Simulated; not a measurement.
# Electron scattering at the Σ3 (112) boundary in fcc Ni, starting shift (0, 0.5), part 2 of 3

Wanted: what the Σ3 (112) boundary in fcc Ni, starting shift (0, 0.5) costs an interconnect.

unnamed code; plane-wave DFT, PBE, PAW files, collinear spin; relaxation of a bicrystal slab with its lowest layers held; PAW set soft_1 (the session's first sound run).

So far. Step 2 (Relaxing the bicrystal): The largest force component on a free atom ends at 0.026 eV/Å, under the tolerance of 0.03, after 5 steps.

### Step 3. Transmission across the boundary

Bulk layers of each grain are laid under and over the relaxed boundary, and a lead is named in the middle of each, away from the free faces. The mesh across the current, 26×10, is finer than the density's, because channels open and close sharply across the zone. Energies from -0.1 to 0.1 eV in steps of 0.05 eV are too few for the program's thermal sum, so it prints no conductance; for a metal the transmission near the Fermi level serves, at a fraction of the cost.

This step: plane-wave DFT, PBE, PAW files, collinear spin; ballistic transport by layer matching (Landauer), zero bias; boundary relaxed in a short slab, bulk layers laid on; PAW set soft_1.

System of this step: Σ3 (112) boundary in fcc Ni, starting shift (0, 0.5). The cell holds 60 atoms: 60 Ni. Cell: a = 2.492 Å, b = 6.104 Å, c = 50.586 Å, α = 90.0°, β = 90.0°, γ = 90.0°. It derives from Ni. Regions: lower grain, 24 atoms (24 Ni); boundary, 17 atoms (17 Ni); upper grain, 19 atoms (19 Ni). Vacuum lies along c.

The input, input.yaml:

```yaml
crystal:
  lattice:
    - [2.4918442969, 0.0, 0.0]
    - [0.0, 6.1037470459, 0.0]
    - [0.0, 0.0, 50.5856334315]
  atoms:
    - { symbol: Ni, position: [-15.5000000005, 10.3333333332, 0.0790738344], spin: 1.0 }
    - { symbol: Ni, position: [-15.0000000005, 9.9999999998, 0.0932939487], spin: 1.0 }
    - { symbol: Ni, position: [-14.5000000004, 9.6666666665, 0.1075140629], spin: 1.0 }
    - { symbol: Ni, position: [-14.0000000004, 9.3333333332, 0.1217341772], spin: 1.0 }
    - { symbol: Ni, position: [-13.5000000004, 8.9999999999, 0.1359542915], spin: 1.0 }
    - { symbol: Ni, position: [-13.0000000004, 8.6666666665, 0.1501744057], spin: 1.0 }
    - { symbol: Ni, position: [-12.5000000004, 8.3333333332, 0.16439452], spin: 1.0 }
    - { symbol: Ni, position: [-12.0000000003, 7.9999999999, 0.1786146343], spin: 1.0 }
    - { symbol: Ni, position: [-11.5000000003, 7.6666666665, 0.1928347485], spin: 1.0 }
    - { symbol: Ni, position: [-11.0000000003, 7.3333333332, 0.2070548628], spin: 1.0 }
    - { symbol: Ni, position: [-10.5000000003, 6.9999999999, 0.2212749771], spin: 1.0 }
    - { symbol: Ni, position: [-10.0000000003, 6.6666666666, 0.2354950913], spin: 1.0 }
    - { symbol: Ni, position: [-9.5000000002, 6.3333333332, 0.2497152056], spin: 1.0 }
    - { symbol: Ni, position: [-9.0000000002, 5.9999999999, 0.2639353199], spin: 1.0 }
    - { symbol: Ni, position: [-8.5000000002, 5.6666666666, 0.2781554342], spin: 1.0 }
    - { symbol: Ni, position: [-8.0000000002, 5.3333333333, 0.2923755484], spin: 1.0 }
    - { symbol: Ni, position: [-7.5000000002, 4.9999999999, 0.3065956627], spin: 1.0 }
    - { symbol: Ni, position: [-7.0000000001, 4.6666666666, 0.320815777], spin: 1.0 }
    - { symbol: Ni, position: [-6.5000000001, 4.3333333333, 0.3350358912], spin: 1.0 }
    - { symbol: Ni, position: [-6.0000000001, 3.9999999999, 0.3492560055], spin: 1.0 }
    - { symbol: Ni, position: [-5.5000000001, 3.6666666666, 0.3634761198], spin: 1.0 }
    - { symbol: Ni, position: [-5.0000000001, 3.3333333333, 0.377696234], spin: 1.0 }
    - { symbol: Ni, position: [-4.5, 3.0, 0.3919163483], spin: 1.0 }
    - { symbol: Ni, position: [-4.0, 2.6666666666, 0.4061364626], spin: 1.0 }
    - { symbol: Ni, position: [0.5, 0.3333333333, 0.4203565769], spin: 1.0 }
    - { symbol: Ni, position: [1.0, 0.9987488604, 0.4342540794], spin: 1.0 }
    - { symbol: Ni, position: [0.5, 0.6657417749, 0.4488443386], spin: 1.0 }
    - { symbol: Ni, position: [1.0, 0.3322731466, 0.4625857045], spin: 1.0 }
    - { symbol: Ni, position: [0.5, 0.9960768809, 0.4766721139], spin: 1.0 }
    - { symbol: Ni, position: [1.0, 0.6647927599, 0.4920155867], spin: 1.0 }
    - { symbol: Ni, position: [0.5, 0.3275522481, 0.504797124], spin: 1.0 }
    - { symbol: Ni, position: [0.0, 0.0022240713, 0.5185586291], spin: 1.0 }
    - { symbol: Ni, position: [0.0, 0.5250566948, 0.5382099857], spin: 1.0 }
    - { symbol: Ni, position: [0.5, 0.8427230319, 0.5540097323], spin: 1.0 }
    - { symbol: Ni, position: [1.0, 0.1809601691, 0.5638964944], spin: 1.0 }
    - { symbol: Ni, position: [0.5, 0.5062753546, 0.5803448908], spin: 1.0 }
    - { symbol: Ni, position: [1.0, 0.8411570727, 0.5953713268], spin: 1.0 }
    - { symbol: Ni, position: [0.5, 0.1735831684, 0.6077325985], spin: 1.0 }
    - { symbol: Ni, position: [1.0, 0.5050923432, 0.6228019894], spin: 1.0 }
    - { symbol: Ni, position: [0.5, 0.8388238097, 0.6374381314], spin: 1.0 }
    - { symbol: Ni, position: [1.0, 0.1717763972, 0.6507439945], spin: 1.0 }
    - { symbol: Ni, position: [-4.5, 3.5051097306, 0.6649641088], spin: 1.0 }
    - { symbol: Ni, position: [-5.0, 3.8384430639, 0.679184223], spin: 1.0 }
    - { symbol: Ni, position: [-5.5000000001, 4.1717763972, 0.6934043373], spin: 1.0 }
    - { symbol: Ni, position: [-6.0000000001, 4.5051097305, 0.7076244516], spin: 1.0 }
    - { symbol: Ni, position: [-6.5000000001, 4.8384430639, 0.7218445658], spin: 1.0 }
    - { symbol: Ni, position: [-7.0000000001, 5.1717763972, 0.7360646801], spin: 1.0 }
    - { symbol: Ni, position: [-7.5000000001, 5.5051097305, 0.7502847944], spin: 1.0 }
    - { symbol: Ni, position: [-8.0000000002, 5.8384430639, 0.7645049087], spin: 1.0 }
    - { symbol: Ni, position: [-8.5000000002, 6.1717763972, 0.7787250229], spin: 1.0 }
    - { symbol: Ni, position: [-9.0000000002, 6.5051097305, 0.7929451372], spin: 1.0 }
    - { symbol: Ni, position: [-9.5000000002, 6.8384430638, 0.8071652515], spin: 1.0 }
    - { symbol: Ni, position: [-10.0000000002, 7.1717763972, 0.8213853657], spin: 1.0 }
    - { symbol: Ni, position: [-10.5000000003, 7.5051097305, 0.83560548], spin: 1.0 }
    - { symbol: Ni, position: [-11.0000000003, 7.8384430638, 0.8498255943], spin: 1.0 }
    - { symbol: Ni, position: [-11.5000000003, 8.1717763971, 0.8640457085], spin: 1.0 }
    - { symbol: Ni, position: [-12.0000000003, 8.5051097305, 0.8782658228], spin: 1.0 }
    - { symbol: Ni, position: [-12.5000000003, 8.8384430638, 0.8924859371], spin: 1.0 }
    - { symbol: Ni, position: [-13.0000000004, 9.1717763971, 0.9067060513], spin: 1.0 }
    - { symbol: Ni, position: [-13.5000000004, 9.5051097305, 0.9209261656], spin: 1.0 }
magnetization:
  spin_polarized: true
kpoints:
  mp_grid: { grid: [10, 4, 1] }
hamiltonian:
  xc: pbe
  pseudopotentials: { kind: paw, paw: { folder: soft_1 } }
scf:
  occupations: { method: fermi_dirac, width: 0.1 }
output:
  transmission:
    leads: [[13, 14], [49, 50]]
    kmesh: [26, 10]
    e_range: [-0.1, 0.1]
    de: 0.05
  write_potential: true
  write_density: true
  volumetric_format: npy
  elf: true
```

Launch:

```
dft run input.yaml --threads 4 --pin off --max-ram 15360MiB --backend cpu --events-out ev --progress --plain --runs-dir out
```

Numbers of over 12 decimals in the logs are rounded to 6 here.

The log of the run:

```text
[...]
Crystal: 60 atoms, lattice volume = 769.387 Å³
Basis set: ecut = 420 eV, 14937 PW (Γ)
Bands: 684, of which v1, the nominal top of the filled ones, is band 540 counted from 1 (539 counted from 0)
Symmetry: 2 space group operations
[...]
k-points: 18 of 40 (time reversal used)
[...]
Starting moments: Σ|m| = 60 μB on 60 of 60 sites
[...]
SCF iter   1: F=—  HF=-350337.268653 eV  |F-HF|=—  |Δ(HF+E_count)|=         —  Δρ=3.97e-2 (↑3.97e-2 ↓3.95e-2)  dr2=8.25e1  dr2_m=1.30e0  M=49.597 μB ∫|m|=52.757 μB  β_m=0.30  ethr=3.10e-3  ⟨swp⟩=6.0  Hψ=92104  notcnv=0  defer=2190
[...]
SCF iter  19: F=-350379.867994 eV  HF=-350379.867994 eV  |F-HF|=8.22e-8  |Δ(HF+E_count)|=   2.99e-8  Δρ=1.44e-6 (↑7.32e-7 ↓1.44e-6)  dr2=8.47e-8  dr2_m=1.19e-9  M=38.968 μB ∫|m|=44.317 μB  ethr=1.00e-12  ⟨swp⟩=9.6  Hψ=128349  notcnv=0
SCF 1 converged in 19 iterations: F = -350379.867994 eV  dr2 = 8.47e-8
[...]
transmission: 644 of 6384 steps passed
transmission: 1284 of 6384 steps passed
[...]
transmission: 6384 of 6384 steps passed
WARN: The input density's exchange-correlation potential varies sharply where the density is thin. Do not read a vacuum level from v_tot or v_xc, or from such a field of the output density. On a cell that repeats whose density bears no net charge and no dipole along the vacuum's axis use v_es (v_loc + v_h of the components); under efield.dipole_correction with no amplitude use v_es + v_field, which holds any external [...]
some or all of what a close reads of its open shells is tried by no SCF: some or all of their fillings by name were not asked, since the model of its bands would take too long in so large a cell. Whether a lower state lies along it is not known (a run that goes on reads the state that it goes on from)
SCF converged after 19 iterations
the last check of whether an eigenvalue changes by more than its tolerance under the output density was not made (no_room)
Magnetization: 38.9683 μB (559.4842 up, 520.5158 down)
Absolute magnetization: 44.3790 μB (∫|ρ↑−ρ↓|, with the PAW one-centre terms)
[...]
Per-site moments (μB) at R_I (Å): [(0.787045, 1.027886), (0.759391, 1.027886), (0.720347, 1.027886), (0.691770, 1.027886), (0.698990, 1.027886), (0.695411, 1.027886), (0.678227, 1.027886), (0.679807, 1.027886), (0.685318, 1.027886), (0.670808, 1.027886), (0.677914, 1.027886), (0.674795, 1.027886), (0.674918, 1.027886), (0.675393, 1.027886), (0.676526, 1.027886), (0.678814, 1.027886), (0.675769, 1.027886), (0.676084,  [...]
Free energy (F): -350379.867994 eV
[...]
Internal energy: -350376.613430 eV  (E = F + TS)
E sigma→0 (E₀):  -350378.240712 eV
Entropy (-TS):   -3.254564 eV (-54.243 meV/atom)
Fermi energy:    14.537023 eV
[...]
--- Band table (eV; the first three rows and the last of 36) ---
  k-point 0 ↑: bands = [... 536 lower, 13.8807, 13.8841, 13.8880, 13.8883, 13.8968, 13.9160, 13.9213, 13.9228, ... 140 higher]
  k-point 1 ↑: bands = [... 536 lower, 13.7942, 13.8021, 13.8104, 13.8236, 13.8296, 13.8326, 13.8373, 13.8471, ... 140 higher]
  k-point 2 ↑: bands = [... 536 lower, 13.8042, 13.8066, 13.8132, 13.8244, 13.8383, 13.8431, 13.8454, 13.8462, ... 140 higher]
  k-point 17 ↓: bands = [... 536 lower, 14.9251, 14.9286, 14.9289, 14.9397, 14.9447, 14.9720, 14.9764, 14.9873, ... 140 higher]
--- Transmission ---
  basis      : 133 plane waves across, 38 finite elements along
  points     : 84, standing for a mesh of 26 x 10
  energies   : 5 from -0.100000 to 0.100000 eV about the Fermi level, 0.050000 eV apart; the leads are filled to 0.000000 eV, and channels, transmission and decay are at 0.000000 eV
  crystal 0  : Ni3, at the sites [13, 14], period 2.1580 Å, over 17.98 Å; its Hamiltonian steps by up to 6.9 meV
    offset         : up to 0.0000 Å between an atom of the period and one for which it stands
    channels       : 1.880769e0 up, 5.084615e0 down
    conductance    : none, the energies end too early or step too widely for 300 K: set another output.transmission.e_range or a lower de, or, where they end at an eighth of basis.ecutwfc, a higher one
    slowest decay  : 0.0997 /Å at (0.4615, 0.2000)
[...]
channels       : 1.880769e0 up, 5.100000e0 down
[...]
slowest decay  : 0.0996 /Å at (0.4615, 0.2000)
  junction   : crystal 0 to crystal 1, 13.32 to 38.64 Å
    transmission   : 1.564041e0 up, 2.677393e0 down
[...]
```

Run time: 1.9 h. Hardware: 4 threads of Arm Neoverse V1, shared host; peak memory 10 GiB; 7.3 h of CPU time.

This step gave:

| Quantity | Value |
| --- | --- |
| free energy | -350379.8680 eV |
| energy at zero smearing | -350378.2407 eV |
| Fermi energy | 14.54 eV |
| magnetization | 38.97 μB |
| absolute magnetization | 44.38 μB |
| cell area | 15.21 Å² |
| transmission, spin up | 1.564 |
| transmission, spin down | 2.677 |
| open channels, spin up | 1.881 |
| open channels, upper lead, spin up | 1.881 |
| open channels, spin down | 5.085 |
| open channels, upper lead, spin down | 5.1 |
| step of the lead's potential | 6.9 meV |
| step of the upper lead's potential | 8.2 meV |

Per spin. The transmission, zone mean by energy, zero at the Fermi level:

| energy (eV) | T up | T down |
| --- | --- | --- |
| -0.1000 | 1.51 | 2.31 |
| -0.0500 | 1.53 | 2.53 |
| 0.0000 | 1.56 | 2.68 |
| 0.0500 | 1.60 | 2.72 |
| 0.1000 | 1.63 | 2.78 |

Per spin. Open channels, zone mean against energy, zero at the Fermi level:

```csv
energy (eV),lead up,upper lead up,lead down,upper lead down
-0.1000,1.84,1.84,4.83,4.82
-0.0500,1.86,1.86,4.93,4.93
0.0000,1.88,1.88,5.08,5.1
0.0500,1.93,1.93,5.21,5.18
0.1000,1.99,1.99,5.35,5.37
```

Transmission over k1 and k2. At 0.0000 eV from the Fermi level, spin up.

Ten even steps from '0' (0.00) to '9' (2.56):
```
00377777777766677777777730
00377777777777777777777730
00357777777887887777777530
00333377789988899877733330
00333333999988899993333330
00333377789988899877733330
00357777777887887777777530
00377777777777777777777730
00377777777766677777777730
00177777777612167777777710
```
Columns: k1 (b1) from -0.5 to 0.462; rows upwards: k2 (b2) from -0.5 to 0.4.

Open channels over k1 and k2. At 0.0000 eV from the Fermi level, spin up.

Values, 10 rows by 16 columns, each cell a mean:
```
1.62 1.15 2.00 2.00 2.00 2.00 2.00 2.62 3.00 2.23 2.00 2.00 2.00 2.00 1.77 1.00
0.38 1.15 2.00 2.00 2.00 2.00 2.00 2.62 3.00 2.23 2.00 2.00 2.00 2.00 1.77 1.00
0.00 0.92 2.00 2.00 2.00 2.00 2.23 3.00 3.00 2.85 2.00 2.00 2.00 2.00 1.77 0.38
0.00 0.77 1.00 1.31 2.00 2.46 3.00 3.00 3.00 3.00 3.00 2.08 1.92 1.00 1.00 0.38
0.00 0.77 1.00 1.00 1.15 3.00 3.00 3.00 3.00 3.00 3.00 2.38 1.00 1.00 1.00 0.38
0.00 0.77 1.00 1.31 2.00 2.46 3.00 3.00 3.00 3.00 3.00 2.08 1.92 1.00 1.00 0.38
0.00 0.92 2.00 2.00 2.00 2.00 2.23 3.00 3.00 2.85 2.00 2.00 2.00 2.00 1.77 0.38
0.38 1.15 2.00 2.00 2.00 2.00 2.00 2.62 3.00 2.23 2.00 2.00 2.00 2.00 1.77 1.00
1.62 1.15 2.00 2.00 2.00 2.00 2.00 2.62 3.00 2.23 2.00 2.00 2.00 2.00 1.77 1.00
2.00 2.00 2.00 2.00 2.00 2.00 2.00 2.00 2.00 2.00 2.00 2.00 2.00 2.00 2.00 2.00
```
Columns: k1 (b1) from -0.5 to 0.462; rows upwards: k2 (b2) from -0.5 to 0.4.

Transmission over k1 and k2. At 0.0000 eV from the Fermi level, spin down.

Values, 10 rows by 16 columns, each cell a mean:
```
0.66 1.53 2.66 2.66 2.65 2.20 1.72 1.71 1.90 1.58 1.89 2.43 2.69 2.67 2.36 1.15
0.82 0.83 3.08 2.92 2.91 2.83 3.08 2.53 2.36 2.72 3.02 2.87 2.92 3.06 2.34 0.61
2.84 2.17 3.09 2.98 3.09 3.36 3.62 3.87 3.78 3.64 3.68 3.13 3.08 3.16 2.61 2.10
3.51 2.54 2.96 2.44 3.12 3.74 3.89 4.39 4.67 4.12 3.89 3.45 3.00 2.43 2.83 2.89
3.48 3.54 3.19 2.09 3.26 3.82 2.81 4.38 4.79 3.73 3.08 3.79 2.65 2.39 3.43 3.47
3.51 2.54 2.96 2.44 3.12 3.74 3.89 4.39 4.67 4.12 3.89 3.45 3.00 2.43 2.83 2.89
2.84 2.17 3.09 2.98 3.09 3.36 3.62 3.87 3.78 3.64 3.68 3.13 3.08 3.16 2.61 2.10
0.82 0.83 3.08 2.92 2.91 2.83 3.08 2.53 2.36 2.72 3.02 2.87 2.92 3.06 2.34 0.61
0.66 1.53 2.66 2.66 2.65 2.20 1.72 1.71 1.90 1.58 1.89 2.43 2.69 2.67 2.36 1.15
0.84 0.96 1.99 2.08 1.95 1.60 1.33 1.16 0.86 1.22 1.42 1.75 2.02 2.09 1.66 0.79
```
Columns: k1 (b1) from -0.5 to 0.462; rows upwards: k2 (b2) from -0.5 to 0.4.

Open channels over k1 and k2. At 0.0000 eV from the Fermi level, spin down.

Ten even steps from '_' (2.0) to '@' (10.0):
```
______------------::::::------::::::------------____
______++++----------++----------++----------++++____
++::::++**--------++++++******++++++--------**++::::
++++--**++::----++++++**######**++++++----::++**--++
++++@@##++::::++++++::**######**::++++++::::++##@@++
++++--**++::----++++++**######**++++++----::++**--++
++::::++**--------++++++******++++++--------**++::::
______++++----------++----------++----------++++____
______------------::::::------::::::------------____
::____::::::::::::::::::::::::::::::::::::::::::____
```
Columns: k1 (b1) from -0.5 to 0.462; rows upwards: k2 (b2) from -0.5 to 0.4.

Slowest decay crystal 1 over k1 and k2. At 0.0000 eV from the Fermi level, spin up.

Ten even steps from '0' (0.000) to '9' (0.236):
```
00000000000000000000000000
60000000000000000000000000
94000000000000000000000004
98000000000000000000000008
89000000000000000000000009
98000000000000000000000008
94000000000000000000000004
60000000000000000000000000
00000000000000000000000000
00000000000000000000000000
```
Columns: k1 (b1) from -0.5 to 0.462; rows upwards: k2 (b2) from -0.5 to 0.4.

Spin density in the cb plane at fractional x = 0.000, with atoms of Ni within 0.2 Å of it.

Ten even steps from '0' (0.0 e/Å³) to '9' (2.3 e/Å³), each cell a mean:
```
00000000000000000000000000000000000000000000
40000000001430000000001520000000000000000000
91000000001871000000003950000000000000000000
20000000000210000000000210000000000000000000
00000000000000000000000000000000000000000000
00000000000000000000000000000000000000000000
00022000000000021000000000121000000000000000
00168100000000286000000000394000000000000000
00034100000000043000000000152000000000000000
00000000000000000000000000000000000000000000
00000000000000000000000000000000000000000000
00000001100000000001000000000001000000000000
00000016510000000017400000000038200000000000
00000006610000000017400000000039300000000000
00000000000000000001000000000001000000000000
00000000000000000000000000000000000000000000
```
Columns run along c (16.0 Å, from fractional 0.68 to 1.00 of the cell), rows up along b (6.1 Å). Atoms in or near the plane, at fractional coordinates: Ni at (0.71, 0.51), Ni at (0.74, 0.17), Ni at (0.76, 0.84), Ni at (0.79, 0.51), Ni at (0.82, 0.17), Ni at (0.85, 0.84), Ni at (0.88, 0.51), Ni at (0.91, 0.17).

Valence density in the cb plane at fractional x = 0.000, with atoms of Ni within 0.2 Å of it. It is the smooth field of the valence electrons, not physical close to the nuclei.

Values in e/Å³, 9 rows by 16 columns, each cell a mean:
```
 5  0  0  1  7  0  0  0  7  1  0  0  0  0  0  0
16  0  0  3 23  0  0  1 24  2  0  0  0  0  0  0
 1  0  0  0  1  0  0  0  1  0  0  0  0  0  0  0
 1  7  0  0  0  6  2  0  0  4  4  0  0  0  0  0
 1 25  1  0  0 22  4  0  0 13 14  0  0  0  0  0
 0  1  0  0  0  1  1  0  0  1  1  0  0  0  0  0
 0  0  5  3  0  0  2  5  0  0  1  7  0  0  0  0
 0  0 17  9  0  0  7 19  0  0  1 24  1  0  0  0
 0  0  1  1  0  0  1  1  0  0  0  2  0  0  0  0
```
Columns run along c (16.0 Å, from fractional 0.68 to 1.00 of the cell), rows up along b (6.1 Å). Atoms in or near the plane, at fractional coordinates: Ni at (0.71, 0.51), Ni at (0.74, 0.17), Ni at (0.76, 0.84), Ni at (0.79, 0.51), Ni at (0.82, 0.17), Ni at (0.85, 0.84), Ni at (0.88, 0.51), Ni at (0.91, 0.17).

ELF in the cb plane at fractional x = 0.000, with atoms of Ni within 0.2 Å of it. It is the smooth field of the valence electrons, not physical close to the nuclei.

Ten even steps from '0' (0.00) to '9' (0.95), each cell a mean:
```
21122233321221222233221221222333221000000000
84122223213772122223214862122233221000000000
95123222214993122223226982232222221000000000
52123222212552233222213541233222221100000000
11222222221112222222221112222222222211000000
22211122222222111122222222111222222221000000
32255212222321355212223321364222223322100000
21399412222321598312222322797223223322100000
21367312322221476213322222575223323322100000
22122122322221222123322221222122333322100000
22222221122222222221122222222221223321000000
22233223321222332123312222332224212221000000
22232138831222232159721222232269621110000000
32222138831232222159722322222269621100000000
33222123322332222123312332222124211000000000
22222221122222222211122222222211111000000000
```
Columns run along c (16.0 Å, from fractional 0.68 to 1.00 of the cell), rows up along b (6.1 Å). Atoms in or near the plane, at fractional coordinates: Ni at (0.71, 0.51), Ni at (0.74, 0.17), Ni at (0.76, 0.84), Ni at (0.79, 0.51), Ni at (0.82, 0.17), Ni at (0.85, 0.84), Ni at (0.88, 0.51), Ni at (0.91, 0.17).

Nearest the Fermi level spin up passes 1.56 of 1.88 channels of the lower lead and spin down 2.68 of 5.08.

### Step 4. Specific resistance

This step: plane-wave DFT, PBE, PAW files, collinear spin; ballistic transport by layer matching (Landauer), zero bias; specific resistance of the boundary; PAW set soft_1.

This step gave:

* area resistance: 0.2741 fΩ m²
* T over the leads' mean channel count: 0.5976
* spin asymmetry γ: 0.2546 (R down - R up) / (R down + R up)

Averaged over the energies near the Fermi level, 59.8 % of the channels pass, which makes 0.274 fΩ m².

By hand, with means over the energies near the Fermi level: RA per spin = A (h/e²)(1/T − ½[1/N₁ + 1/N₂]); spin up: 15.21×10⁻²⁰ m² × 25 813 Ω × (1/1.568 − ½[1/1.899 + 1/1.899]) = 0.437 fΩ m²; spin down: 15.21×10⁻²⁰ m² × 25 813 Ω × (1/2.603 − ½[1/5.081 + 1/5.079]) = 0.736 fΩ m². The spins conduct in parallel, so 1/RA = 1/0.437 + 1/0.736 and RA = 0.274 fΩ m²; γ = (0.736 − 0.437)/(0.736 + 0.437) = 0.26.

(Part 2 of 3 ends here.)

[Logs are printed without paths, hosts, clocks, repeated set-up lines and the standing remarks that a program may print on its own settings, such as how far it seeks lower states.]

[Hosts, paths, dates, database ids (printed as entryN), source tags and the programs' standing remarks are cut or masked in the printed files.]
